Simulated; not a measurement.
# TlBr3 (model cell, started as ReO3 type), mode at Γ of 47.7i cm⁻¹, pattern of space group no. 160: energy from the parent against largest atomic shift, fitted and tested on a withheld row

System: TlBr3 (model cell, started as ReO3 type), mode at Γ of 47.7i cm⁻¹, pattern of space group no. 160, 1 Tl and 3 Br in the cell. Cell as run: a = 5.518, b = 5.518, c = 5.518 Å, angles 90.0, 90.0, 90.0°, 4 atoms. From the study “TlBr3 (model cell, started as ReO3 type): a soft mode frozen in”.

Method: DFT PBEsol, scalar-relativistic, plane waves, norm-conserving pseudopotentials. Settings shared by all rows: cutoff 843.553 eV. Each path keeps the symmetry of its pattern, so a lower phase may lie along a pattern not tried. Spin-orbit coupling is left out, which can matter for the heavy elements here. A phonon run warned that its eigensolver left some bands unconverged in a pass. The starting cell was built on a prototype and not taken from a measurement, so the phase need not exist.

Computed values, one withheld:

```tsv
largest atomic shift (Å)	energy from the parent (meV/atom)
0	0.00
0.04	?
0.08	-2.48
0.14	-7.24
0.22	-15.65
0.32	-24.41
0.45	-22.98
0.6	9.20
```

**Question.** Choose a law, fit it, and give the withheld energy from the parent (largest atomic shift = 0.04 Å).

**Law.** Measured from the parent, where it is zero, the energy is expanded in even powers of the amplitude, as for a mode whose two signs are alike. In symbols, E = c2 u² + c4 u⁴ + c6 u⁶, with energy from the parent in meV/atom.

**Fit.** Least squares on 6 rows gives c2 = -400.041, c4 = 1717.03 and c6 = -1485.71.

```tsv
largest atomic shift (Å)	computed	fit	computed − fit
0.08	-2.48	-2.490	0.010
0.14	-7.24	-7.192	-0.048
0.22	-15.65	-15.508	-0.142
0.32	-24.41	-24.555	0.145
0.45	-22.98	-22.936	-0.044
0.6	9.20	9.195	0.005
```

The quadratic term is negative, so the parent is unstable along this mode; the fit's minimum lies at u = 0.378 Å, 26.4 meV/atom down.

**Prediction.** At largest atomic shift = 0.04 Å the law predicts -0.636 meV/atom. The computed value is -0.63 meV/atom, within one unit of its last digit of the prediction. The row lies between zero, where the law vanishes, and the first fitted row, so this is an interpolation. The miss is of the size of the rounding of the printed values.

Wall times in the study that this comes from, which may hold more runs than are used here (PBEsol, TlBr3, cutoff 843.6 eV), all on 4 threads of AMD EPYC 7R13 (Zen 3), shared host:

| run | atoms | k-mesh | q-mesh | runs | wall time |
| --- | --- | --- | --- | --- | --- |
| SCF | 4 | 4×4×4 | – | 1 | 1.6 s |
| cell relaxation | 4 | 8×8×8 | – | 4 | 9.7 s to 2.6 min each |
| DFPT phonons | 4 | 8×8×8 | – | 2 | 97 s to 2.4 min each |
| DFPT phonons | 4 | 8×8×8 | 2×2×2 | 1 | 6.8 min |
| SCF | 8 | 6×6×4 | – | 8 | 16 to 19 s each |
| cell relaxation | 8 | 6×6×4 | – | 1 | 1.8 min |
| cell relaxation | 8 | 8×8×4 | – | 1 | 1.9 min |
| DFPT phonons | 8 | 8×8×4 | – | 1 | 17 min |
| SCF | 4 | 8×8×8 | – | 16 | 3.1 to 10 s each |

[Logs are printed without paths, hosts, clocks, repeated set-up lines and the standing remarks that a program may print on its own settings, such as how far it seeks lower states.]

[Hosts, paths, dates, database ids (printed as entryN), source tags and the programs' standing remarks are cut or masked in the printed files.]
